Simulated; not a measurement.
Entries from a set of simulations; values are calculated unless marked as measured.

**Electron–phonon scattering in ScTaB4 (TaScB4, AlB2-type layers in turn)**

It takes space group P6/mmm (No. 191, hexagonal). The conventional cell has a = 3.090 Å, b = 3.090 Å, c = 6.884 Å, α = 90.00°, β = 90.00°, γ = 120.00°. Ta has 12 B at 2.45 Å nearest. Nearest to Sc lie 12 B at 2.50 Å. Nearest to B lie 3 B at 1.78 Å and 3 Ta at 2.45 Å and 3 Sc at 2.50 Å. Farther neighbours are not listed.

```xyz
6
Lattice="3.0902 0.0000 0.0000 -1.5451 2.6762 0.0000 0.0000 0.0000 6.8842" Properties=species:S:1:pos:R:3 pbc="T T T"
Ta    0.0000    0.0000    0.0000
Sc    0.0000    0.0000    3.4421
B     0.0000    1.7841    1.6843
B     1.5451    0.8921    1.6843
B     0.0000    1.7841    5.1999
B     1.5451    0.8921    5.1999
```

* method: DFT PBE, scalar-relativistic, plane waves, PAW
* program: unnamed code
* settings of one run: cutoff 420 eV, 9×9×3 k-mesh, Methfessel-Paxton occupations, smearing width 0.2 eV, 24×24×8 scattering mesh, 3×3×1 q-mesh
* cost: 8 runs, 22 min in all on 4 threads of Arm Neoverse V1, shared host (the runs of this entry)
* notes: The structure was built from a prototype and need not be the compound’s stable phase. The q mesh has one point along an axis, so branches along it are rough. The resistivity is not converged: the component that moves most changes by 134 % between the two finest meshes at 300 K. No spin–orbit coupling, which matters for Ta. The structure is a hand-built model. In the run quoted no mode is imaginary at the wavevectors of the 3×3×1 mesh; wavevectors off that mesh are interpolated. The q mesh has a single point along one axis, so the branches along it come from the interpolation and are rough. Only scattering by harmonic phonons counts; impurities, grain boundaries and thermal expansion are left out. The structure was built by hand as an ordered model, and its stability against other phases was not tested.
* run: PBE, q 3×3×1, k 9×9×3, scattering 24×24×8 (scattering mesh 24×24×8)
* coupling constant λ: 0.171
* log mean phonon energy ħω_log: 41.0 meV
* states at the Fermi level: 0.391 states/eV/spin/cell
* resistivity at 300 K: 6.23, 6.23, 13.3 μΩ cm (xx, yy, zz)
* Drude plasma energy: 4.87, 4.87, 3.41 eV (xx, yy, zz)
* resistivity times mean free path: 15.9, 15.9, 34.6 × 10⁻¹⁶ Ω m² (xx, yy, zz)
* Hall coefficient at 300 K: -178, -178, -86 (field along x, y, z) × 10⁻¹¹ m³/C
* change between its two finest scattering meshes: λ 14 %, resistivity at 300 K 134 %
* time of that run: 2.8 min

On the last rung that gave a resistivity at the base settings (q 3×3×1, k 9×9×3, scattering 24×24×8), ScTaB4 (TaScB4, AlB2-type layers in turn) has λ = 0.17 and a phonon-limited resistivity of 8.58 μΩ cm at 300 K. The coupling constant from the curve is λ = 0.17; modes below 41.3 meV give half.

[Logs are printed without paths, hosts, clocks, repeated set-up lines and the standing remarks that a program may print on its own settings, such as how far it seeks lower states.]

[Hosts, paths, dates, database ids (printed as entryN), source tags and the programs' standing remarks are cut or masked in the printed files.]
